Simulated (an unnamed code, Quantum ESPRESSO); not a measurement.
# Li3SF (invented, antiperovskite type): band edges in two programs

Aim: do two plane-wave programs agree on the gap, masses and deformation potentials of Li3SF (invented, antiperovskite type)?

Program: Quantum ESPRESSO 7.5 and the unnamed code. Level of theory: DFT PBEsol, scalar-relativistic, plane waves, GBRV ultrasoft pseudopotentials, in the first sound run; inputs show where later runs differ. Results are calculated unless marked as measured.

### 1. The starting structure

The structure is cubic, space group Pm-3m (No. 221). The conventional cell has a = 4.463 Å, b = 4.463 Å, c = 4.463 Å, α = 90.00°, β = 90.00°, γ = 90.00°. Nearest to F lie 12 Li at 3.16 Å. S has 6 Li at 2.23 Å nearest. Nearest to Li lie 2 S at 2.23 Å. Farther neighbours and most contacts between anions are not listed.

Structure file:

```cif
data_structure
_symmetry_space_group_name_H-M 'Pm-3m'
_symmetry_Int_Tables_number 221
_cell_length_a 4.4631
_cell_length_b 4.4631
_cell_length_c 4.4631
_cell_angle_alpha 90.000
_cell_angle_beta 90.000
_cell_angle_gamma 90.000
_cell_volume 88.90
loop_
_atom_site_label
_atom_site_type_symbol
_atom_site_symmetry_multiplicity
_atom_site_Wyckoff_symbol
_atom_site_fract_x
_atom_site_fract_y
_atom_site_fract_z
_atom_site_occupancy
F1 F 1 a 0.00000 0.00000 0.00000 1
S1 S 1 b 0.50000 0.50000 0.50000 1
Li1 Li 3 c 0.50000 0.50000 0.00000 1
```

### 2. Ground state, Quantum ESPRESSO

The self-consistent density of the unstrained cell, on which its band runs build.

File scf.in:

```
&control
   calculation = 'scf'
   prefix = 'x'
   outdir = './tmp'
   pseudo_dir = './pseudo'
   tprnfor = .true.
   tstress = .true.
/
&system
   ibrav = 0
   nat = 5
   ntyp = 3
   ecutwfc = 45.0
   ecutrho = 270.0
   occupations = 'fixed'
   nbnd = 13
/
&electrons
   conv_thr = 1.0d-12
   mixing_beta = 0.7
   electron_maxstep = 100
/
ATOMIC_SPECIES
 F      18.9984  F.upf
 S      32.0600  S.upf
 Li      6.9400  Li.upf
CELL_PARAMETERS angstrom
     4.463079855    0.000000000    0.000000000
     0.000000000    4.463079855    0.000000000
     0.000000000    0.000000000    4.463079855
ATOMIC_POSITIONS crystal
 F      0.000000000   0.000000000   0.000000000
 S      0.500000000   0.500000000   0.500000000
 Li     0.500000000   0.500000000   0.000000000
 Li     0.500000000   0.000000000   0.500000000
 Li     0.000000000   0.500000000   0.500000000
K_POINTS automatic
 4 4 4 0 0 0
```

Command:

```sh
$ OMP_NUM_THREADS=1 mpirun -n 4 pw.x -nk 4 -in scf.in > scf.out
```

Log:

```text
Program PWSCF v.7.5

     This program is part of the open-source Quantum ESPRESSO suite
     for quantum simulation of materials; please cite
         "P. Giannozzi et al., J. Phys.:Condens. Matter 21 395502 (2009);
         "P. Giannozzi et al., J. Phys.:Condens. Matter 29 465901 (2017);
         "P. Giannozzi et al., J. Chem. Phys. 152 154105 (2020);
     in publications or presentations arising from this work. More details at

     Message from routine setup:
     using ibrav=0 with symmetry is DISCOURAGED, use correct ibrav instead

     G-vector sticks info
     --------------------
     sticks:   dense  smooth     PW     G-vecs:    dense   smooth      PW
     Sum        1533    1009    301                45025    24405    3959

     Using Slab Decomposition

     bravais-lattice index     =            0
     lattice parameter (alat)  =       8.4340  a.u.
     unit-cell volume          =     599.9300 (a.u.)^3
     number of atoms/cell      =            5
     number of atomic types    =            3
     number of electrons       =        22.00
     number of Kohn-Sham states=           13
     kinetic-energy cutoff     =      45.0000  Ry
     charge density cutoff     =     270.0000  Ry
     scf convergence threshold =      1.0E-12
     mixing beta               =       0.7000
     number of iterations used =            8  plain     mixing
     Exchange-correlation= SLA  PW   PSX  PSC
                           (   1   4  10   8   0   0   0)

     celldm(1)=   8.433999  celldm(2)=   0.000000  celldm(3)=   0.000000
     celldm(4)=   0.000000  celldm(5)=   0.000000  celldm(6)=   0.000000

     crystal axes: (cart. coord. in units of alat)
               a(1) = (   1.000000   0.000000   0.000000 )
               a(2) = (   0.000000   1.000000   0.000000 )
               a(3) = (   0.000000   0.000000   1.000000 )

     reciprocal axes: (cart. coord. in units 2 pi/alat)
               b(1) = (  1.000000  0.000000  0.000000 )
               b(2) = (  0.000000  1.000000  0.000000 )
               b(3) = (  0.000000  0.000000  1.000000 )

     PseudoPot. # 1 for F  read from file:
     ./pseudo/F.upf
     Pseudo is Ultrasoft, Zval =  7.0
     Using radial grid of  799 points,  4 beta functions with:
                l(1) =   0
                l(2) =   0
                l(3) =   1
                l(4) =   1
     Q(r) pseudized with  8 coefficients,  rinner =    0.950   0.950   0.950

     PseudoPot. # 2 for S  read from file:
     ./pseudo/S.upf
     Pseudo is Ultrasoft + core correction, Zval =  6.0
     Using radial grid of  907 points,  6 beta functions with:
                l(1) =   0
                l(2) =   0
                l(3) =   1
                l(4) =   1
                l(5) =   2
                l(6) =   2
     Q(r) pseudized with  8 coefficients,  rinner =    1.300   1.300   1.300
                                                       1.300   1.300

     PseudoPot. # 3 for Li read from file:
     ./pseudo/Li.upf
     Pseudo is Ultrasoft, Zval =  3.0
     Using radial grid of  751 points,  5 beta functions with:
                l(1) =   0
                l(2) =   0
                l(3) =   0
                l(4) =   1
                l(5) =   1
     Q(r) pseudized with 10 coefficients,  rinner =    1.150   1.150   1.150

     atomic species   valence    mass     pseudopotential
     F                 7.00    18.99840     F ( 1.00)
     S                 6.00    32.06000     S ( 1.00)
     Li                3.00     6.94000     Li( 1.00)

     48 Sym. Ops., with inversion, found

   Cartesian axes

     site n.     atom                  positions (alat units)
         1        F      tau(   1) = (   0.0000000   0.0000000   0.0000000  )
         2        S      tau(   2) = (   0.5000000   0.5000000   0.5000000  )
         3        Li     tau(   3) = (   0.5000000   0.5000000   0.0000000  )
         4        Li     tau(   4) = (   0.5000000   0.0000000   0.5000000  )
         5        Li     tau(   5) = (   0.0000000   0.5000000   0.5000000  )

     number of k points=    10
                       cart. coord. in units 2pi/alat
        k(    1) = (   0.0000000   0.0000000   0.0000000), wk =   0.0312500
        k(    2) = (   0.0000000   0.0000000   0.2500000), wk =   0.1875000
        k(    3) = (   0.0000000   0.0000000  -0.5000000), wk =   0.0937500
        k(    4) = (   0.0000000   0.2500000   0.2500000), wk =   0.3750000
        k(    5) = (   0.0000000   0.2500000  -0.5000000), wk =   0.3750000
        k(    6) = (   0.0000000  -0.5000000  -0.5000000), wk =   0.0937500
        k(    7) = (   0.2500000   0.2500000   0.2500000), wk =   0.2500000
        k(    8) = (   0.2500000   0.2500000  -0.5000000), wk =   0.3750000
        k(    9) = (   0.2500000  -0.5000000  -0.5000000), wk =   0.1875000
        k(   10) = (  -0.5000000  -0.5000000  -0.5000000), wk =   0.0312500

     Dense  grid:    45025 G-vectors     FFT dimensions: (  45,  45,  45)

     Smooth grid:    24405 G-vectors     FFT dimensions: (  40,  40,  40)

     Initial potential from superposition of free atoms

     starting charge      20.6475, renormalised to      22.0000
     Starting wfcs are   23 randomized atomic wfcs

     per-process dynamical memory:    42.1 Mb

     Self-consistent Calculation

     iteration #  1     ecut=    45.00 Ry     beta= 0.70
     Davidson diagonalization with overlap
     ethr =  1.00E-02,  avg # of iterations =  2.2

     total energy              =    -115.60051146 Ry
     estimated scf accuracy    <       0.72635409 Ry

     iteration #  2     ecut=    45.00 Ry     beta= 0.70
     Davidson diagonalization with overlap
     ethr =  3.30E-03,  avg # of iterations =  2.7

     total energy              =    -115.86256264 Ry
     estimated scf accuracy    <       1.24612279 Ry

     iteration #  3     ecut=    45.00 Ry     beta= 0.70
     Davidson diagonalization with overlap
     ethr =  3.30E-03,  avg # of iterations =  2.0

     total energy              =    -115.98872815 Ry
     estimated scf accuracy    <       0.06223801 Ry

     iteration #  4     ecut=    45.00 Ry     beta= 0.70
     Davidson diagonalization with overlap
     ethr =  2.83E-04,  avg # of iterations =  3.8

     total energy              =    -116.01244371 Ry
     estimated scf accuracy    <       0.00865825 Ry

     iteration #  5     ecut=    45.00 Ry     beta= 0.70
     Davidson diagonalization with overlap
     ethr =  3.94E-05,  avg # of iterations =  3.4

     total energy              =    -116.01280008 Ry
     estimated scf accuracy    <       0.00121741 Ry

     iteration #  6     ecut=    45.00 Ry     beta= 0.70
     Davidson diagonalization with overlap
     ethr =  5.53E-06,  avg # of iterations =  4.0

     total energy              =    -116.01335716 Ry
     estimated scf accuracy    <       0.00021087 Ry

     iteration #  7     ecut=    45.00 Ry     beta= 0.70
     Davidson diagonalization with overlap
     ethr =  9.59E-07,  avg # of iterations =  2.0

     total energy              =    -116.01333896 Ry
     estimated scf accuracy    <       0.00007118 Ry

     iteration #  8     ecut=    45.00 Ry     beta= 0.70
     Davidson diagonalization with overlap
     ethr =  3.24E-07,  avg # of iterations =  3.0

     total energy              =    -116.01336580 Ry
     estimated scf accuracy    <       0.00000633 Ry

     iteration #  9     ecut=    45.00 Ry     beta= 0.70
     Davidson diagonalization with overlap
     ethr =  2.88E-08,  avg # of iterations =  4.4

     total energy              =    -116.01336633 Ry
     estimated scf accuracy    <       0.00000247 Ry

     iteration # 10     ecut=    45.00 Ry     beta= 0.70
     Davidson diagonalization with overlap
     ethr =  1.12E-08,  avg # of iterations =  2.8

     total energy              =    -116.01336727 Ry
     estimated scf accuracy    <       0.00000086 Ry

     iteration # 11     ecut=    45.00 Ry     beta= 0.70
     Davidson diagonalization with overlap
     ethr =  3.89E-09,  avg # of iterations =  2.0

     total energy              =    -116.01336732 Ry
     estimated scf accuracy    <       0.00000008 Ry

     iteration # 12     ecut=    45.00 Ry     beta= 0.70
     Davidson diagonalization with overlap
     ethr =  3.70E-10,  avg # of iterations =  4.0

     total energy              =    -116.01336735 Ry
     estimated scf accuracy    <       0.00000002 Ry

     iteration # 13     ecut=    45.00 Ry     beta= 0.70
     Davidson diagonalization with overlap
     ethr =  1.08E-10,  avg # of iterations =  2.2

     total energy              =    -116.01336736 Ry
     estimated scf accuracy    <          2.2E-11 Ry

     iteration # 14     ecut=    45.00 Ry     beta= 0.70
     Davidson diagonalization with overlap
     ethr =  1.00E-13,  avg # of iterations = 10.4

     total energy              =    -116.01336736 Ry
     estimated scf accuracy    <          8.9E-11 Ry

     iteration # 15     ecut=    45.00 Ry     beta= 0.70
     Davidson diagonalization with overlap
     ethr =  1.00E-13,  avg # of iterations =  2.0

     total energy              =    -116.01336736 Ry
     estimated scf accuracy    <          4.9E-11 Ry

     iteration # 16     ecut=    45.00 Ry     beta= 0.70
     Davidson diagonalization with overlap
     ethr =  1.00E-13,  avg # of iterations =  2.9

     total energy              =    -116.01336736 Ry
     estimated scf accuracy    <          2.7E-12 Ry

     iteration # 17     ecut=    45.00 Ry     beta= 0.70
     Davidson diagonalization with overlap
     ethr =  1.00E-13,  avg # of iterations =  1.0

     End of self-consistent calculation

          k = 0.0000 0.0000 0.0000 (  3071 PWs)   bands (ev):

   -43.8592 -43.8427 -43.8427 -19.1033 -10.7067  -1.8560  -1.8560  -1.8560
    -0.6394  -0.6394  -0.6394   3.4432   7.2851

          k = 0.0000 0.0000 0.2500 (  3054 PWs)   bands (ev):

   -43.8570 -43.8447 -43.8427 -19.1014 -10.7355  -1.8222  -1.7154  -1.7154
    -0.8731  -0.7305  -0.7305   4.2620   6.9698

          k = 0.0000 0.0000-0.5000 (  3026 PWs)   bands (ev):

   -43.8537 -43.8480 -43.8427 -19.0995 -10.7639  -1.7754  -1.5281  -1.5281
    -1.0881  -0.8684  -0.8684   5.8617   5.9450

          k = 0.0000 0.2500 0.2500 (  3031 PWs)   bands (ev):

   -43.8551 -43.8453 -43.8439 -19.0996 -10.7627  -1.8971  -1.6889  -1.5998
    -0.9504  -0.7753  -0.5686   4.5814   6.1931

          k = 0.0000 0.2500-0.5000 (  3040 PWs)   bands (ev):

   -43.8520 -43.8480 -43.8442 -19.0977 -10.7896  -1.8768  -1.8165  -1.4569
    -0.8457  -0.7003  -0.6732   4.5659   6.3580

          k = 0.0000-0.5000-0.5000 (  3048 PWs)   bands (ev):

   -43.8482 -43.8479 -43.8479 -19.0958 -10.8151  -1.9667  -1.9667  -1.3822
    -0.8227  -0.4545  -0.4545   3.6861   7.5856

          k = 0.2500 0.2500 0.2500 (  3058 PWs)   bands (ev):

   -43.8536 -43.8453 -43.8453 -19.0977 -10.7900  -1.7398  -1.7088  -1.7088
    -0.7711  -0.7191  -0.7191   4.7901   5.9898

          k = 0.2500 0.2500-0.5000 (  3078 PWs)   bands (ev):

   -43.8508 -43.8480 -43.8453 -19.0958 -10.8171  -1.7951  -1.7839  -1.3873
    -1.0047  -0.6725  -0.5994   4.6673   5.3492

          k = 0.2500-0.5000-0.5000 (  3072 PWs)   bands (ev):

   -43.8480 -43.8479 -43.8479 -19.0939 -10.8442  -1.7450  -1.7450  -1.3129
    -0.9927  -0.6572  -0.6572   4.1825   5.4173

          k =-0.5000-0.5000-0.5000 (  3112 PWs)   bands (ev):

   -43.8479 -43.8479 -43.8479 -19.0920 -10.8730  -1.2442  -1.2442  -1.2442
    -1.1441  -1.1441  -1.1441   4.7468   4.7468

     highest occupied, lowest unoccupied level (ev):    -0.4545    3.4432

!    total energy              =    -116.01336736 Ry
     estimated scf accuracy    <          1.5E-13 Ry

     The total energy is the sum of the following terms:
     one-electron contribution =     -64.53928462 Ry
     hartree contribution      =      35.46716545 Ry
     xc contribution           =     -27.61535455 Ry
     ewald contribution        =     -59.32589364 Ry

     convergence has been achieved in  17 iterations

     Forces acting on atoms (cartesian axes, Ry/au):

     atom    1 type  1   force =     0.00000000    0.00000000    0.00000000
     atom    2 type  2   force =     0.00000000    0.00000000    0.00000000
     atom    3 type  3   force =     0.00000000    0.00000000    0.00000000
     atom    4 type  3   force =     0.00000000    0.00000000    0.00000000
     atom    5 type  3   force =     0.00000000    0.00000000    0.00000000

     Total force =     0.000000     Total SCF correction =     0.000000

     Computing stress (Cartesian axis) and pressure

          total   stress  (Ry/bohr**3)                   (kbar)     P=       -0.08
  -0.00000054   0.00000000   0.00000000           -0.08        0.00        0.00
   0.00000000  -0.00000054   0.00000000            0.00       -0.08        0.00
   0.00000000   0.00000000  -0.00000054            0.00        0.00       -0.08

     Writing all to output data dir ./tmp/x.save/ :
     XML data file, charge density, pseudopotentials, collected wavefunctions

   JOB DONE.
```

Run time: 6 s. Hardware: 4 MPI ranks of Intel Xeon Platinum 8559C (Emerald Rapids), shared host; peak memory 0.11 GiB; 23 s of CPU time.

A gap read on the k-mesh alone can miss the band edges.

This step gave:

```
free energy                  : -1578.4423 eV
energy per atom              : -315.6885 eV
volume per atom              : 17.78 Å³
pressure                     : -0.008 GPa
gap on the ground-state mesh : 3.898 eV
```

At this level the gap is 3.90 eV on the k-mesh of the self-consistent run, which can miss the band edges.

(Continued in part 2 of 4.)

[Launcher and loader lines and one remark on files are left out of these logs.]

[Logs are printed without paths, hosts, clocks, repeated set-up lines and the standing remarks that a program may print on its own settings, such as how far it seeks lower states.]

[Hosts, paths, dates, database ids (printed as entryN), source tags and the programs' standing remarks are cut or masked in the printed files.]
